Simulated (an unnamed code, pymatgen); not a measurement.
# ZnAs2Rh2, a series: Zn on site 3 exchanged with Rh on site 1

Space group I4/mmm (no. 139), a = 4.3968 Å, c = 9.0824 Å.

```csv
site,atom,x,y,z
4d,Rh,1/2,0,1/4
4e,As,0,0,0.3665
2a,Zn,0,0,0
```

The structure is made up (other elements in a known structure type) and was relaxed with DFT (PBE) in that symmetry; it need not be stable.

Simulated with pymatgen: kinematic powder X-ray diffraction, neutral independent atoms without anomalous dispersion, Lorentz-polarisation factor of an unpolarised beam without monochromator; no thermal factor.

Radiation: Ag Kα (mean) X-rays, λ = 0.560885 Å; lines of intensity 0.1 or more. Sites are counted in the order of the table. The series: Zn on site 3 exchanged with Rh on site 1. At x = 0.5 the mixed sites hold 0.75 Rh, 0.25 Zn (multiplicity 4); 0.5 Zn, 0.5 Rh (multiplicity 2), and the other members scale with x.

The cell is held, so positions stay and only intensities move (strongest line of each pattern = 100). The table stops at 32.9°.

| 2θ (°) | hkl | x = 0 | 0.15 | 0.25 | 0.5 |
| --- | --- | --- | --- | --- | --- |
| 7.08 | 002 | 35.6 | 31.0 | 28.2 | 21.6 |
| 8.13 | 101 | 4.3 | 3.0 | 2.3 | 0.9 |
| 10.35 | 110 | 0.2 | 0.7 | 1.2 | 2.8 |
| 12.55 | 112 | 100.0 | 100.0 | 100.0 | 100.0 |
| 12.91 | 103 | 50.7 | 53.4 | 55.2 | 59.9 |
| 14.19 | 004 | 4.4 | 4.4 | 4.4 | 4.4 |
| 14.66 | 200 | 89.2 | 89.2 | 89.2 | 89.2 |
| 16.30 | 202 | 17.0 | 14.9 | 13.5 | 10.4 |
| 16.78 | 211 | 1.3 | 0.9 | 0.7 | 0.3 |
| 17.59 | 114 | 47.8 | 44.5 | 42.3 | 37.1 |
| 19.23 | 105 | 9.5 | 10.2 | 10.6 | 11.9 |
| 19.58 | 213 | 31.8 | 33.5 | 34.6 | 37.7 |
| 20.45 | 204 | 6.1 | 6.1 | 6.1 | 6.1 |
| 20.79 | 220 | 32.9 | 32.9 | 32.9 | 32.9 |
| 21.35 | 006 | 0.7 | 0.5 | 0.5 | 0.3 |
| 21.98 | 222 | 7.3 | 6.3 | 5.7 | 4.3 |
| 22.35 | 301 | 0.3 | 0.2 | 0.2 | <0.1 |
| 23.27 | 310 | <0.1 | 0.1 | 0.2 | 0.6 |
| 23.78 | 116 | 24.8 | 24.8 | 24.8 | 24.8 |
| 24.27 | 215 | 9.2 | 9.9 | 10.4 | 11.6 |
| 24.36 | 312 | 29.5 | 29.5 | 29.5 | 29.5 |
| 24.55 | 303 | 7.9 | 8.3 | 8.6 | 9.4 |
| 25.26 | 224 | 3.1 | 3.1 | 3.1 | 3.1 |
| 26.00 | 206 | 1.5 | 1.2 | 1.0 | 0.6 |
| 26.05 | 107 | 0.9 | 0.8 | 0.7 | 0.5 |
| 26.83 | 321 | 0.4 | 0.3 | 0.2 | <0.1 |
| 27.36 | 314 | 25.2 | 23.4 | 22.2 | 19.3 |
| 28.47 | 305 | 2.7 | 2.9 | 3.0 | 3.4 |
| 28.60 | 008 | 5.5 | 5.5 | 5.5 | 5.5 |
| 28.71 | 323 | 9.4 | 9.9 | 10.3 | 11.2 |
| 29.56 | 400 | 10.6 | 10.6 | 10.6 | 10.6 |
| 29.97 | 226 | 0.9 | 0.7 | 0.6 | 0.3 |
| 30.02 | 217 | 1.2 | 1.0 | 0.9 | 0.7 |
| 30.44 | 402 | 2.6 | 2.2 | 2.0 | 1.5 |
| 30.49 | 118 | <0.1 | <0.1 | <0.1 | 0.1 |
| 30.71 | 411 | 0.3 | 0.2 | 0.1 | <0.1 |
| 31.40 | 330 | <0.1 | <0.1 | <0.1 | 0.1 |
| 31.79 | 316 | 18.6 | 18.6 | 18.6 | 18.6 |
| 32.16 | 325 | 3.5 | 3.8 | 4.0 | 4.5 |
| 32.23 | 332 | 5.7 | 5.7 | 5.7 | 5.7 |
| 32.28 | 208 | 14.6 | 14.6 | 14.6 | 14.6 |
| 32.38 | 413 | 6.1 | 6.5 | 6.7 | 7.4 |
| 32.93 | 404 | 1.2 | 1.2 | 1.2 | 1.2 |

Among lines that reach an intensity of 2 and stay in both lists, at x = 0.5 110 rises most in proportion (0.2 to 2.8) and 101 falls most (4.3 to 0.9). Each list is scaled to its own strongest line, so a change of that line moves all others; ratios of lines are what counts.

The contrast between Zn and Rh is 15 electrons for X-rays and 0.20 fm for neutrons (5.68 and 5.88 fm).

Q: Read x from I(110) = 1.43, I(101) = 1.99.

The ratio I(110)/I(101) runs 0.058 at 0, 0.236 at 0.15, 0.500 at 0.25, 3.000 at 0.5. The sample's 0.719 interpolates to 0.301 on a logarithmic scale of the ratio; the value used was 0.3.

The same ends with neutrons of λ = 1.594 Å (no thermal factor), 2θ from 10° to 120°, the lines of either list (24 at most); a dash means under 0.1:

```
2θ (°)  hkl  x = 0    0.5
 20.22  002   12.1   11.4
 23.24  101    6.4    6.0
 29.71  110   10.3   10.9
 36.20  112   73.4   73.4
 37.28  103   72.2   73.1
 41.10  004    1.2    1.2
 42.51  200  100.0  100.0
 47.51  202    9.8    9.3
 49.00  211    3.2    3.0
 51.53  114   55.2   54.0
 56.68  105   19.7   20.0
 57.80  213   68.4   69.2
 60.61  204    2.5    2.5
 61.69  220   54.3   54.3
 63.54  006    0.1      -
 65.63  222    5.9    5.6
 66.85  301    1.0    0.9
 69.95  310    4.9    5.2
 71.69  116   43.8   43.8
 73.36  215   27.3   27.7
 73.67  312   46.8   46.8
 74.34  303   24.0   24.3
 76.83  224    1.8    1.8
 79.47  206    0.3    0.3
```

Wall times in the study that this comes from, which may hold more runs than are used here (ZnAs2Rh2), all on 4 threads of Arm Neoverse V2, shared host:

| program | run | level | atoms | k-mesh | cutoff | runs | wall time |
| --- | --- | --- | --- | --- | --- | --- | --- |
| pymatgen | X-ray powder pattern | – | – | – | – | 5 | 1.1 to 1.2 s each |
| pymatgen | neutron powder pattern | – | – | – | – | 2 | 1.1 s each |
| unnamed code | cell relaxation | PBE | 5 | 10×10×10 | 420 eV | 1 | 68 s |

[Logs are printed without paths, hosts, clocks, repeated set-up lines and the standing remarks that a program may print on its own settings, such as how far it seeks lower states.]

[A formula made up here can match a known compound.]
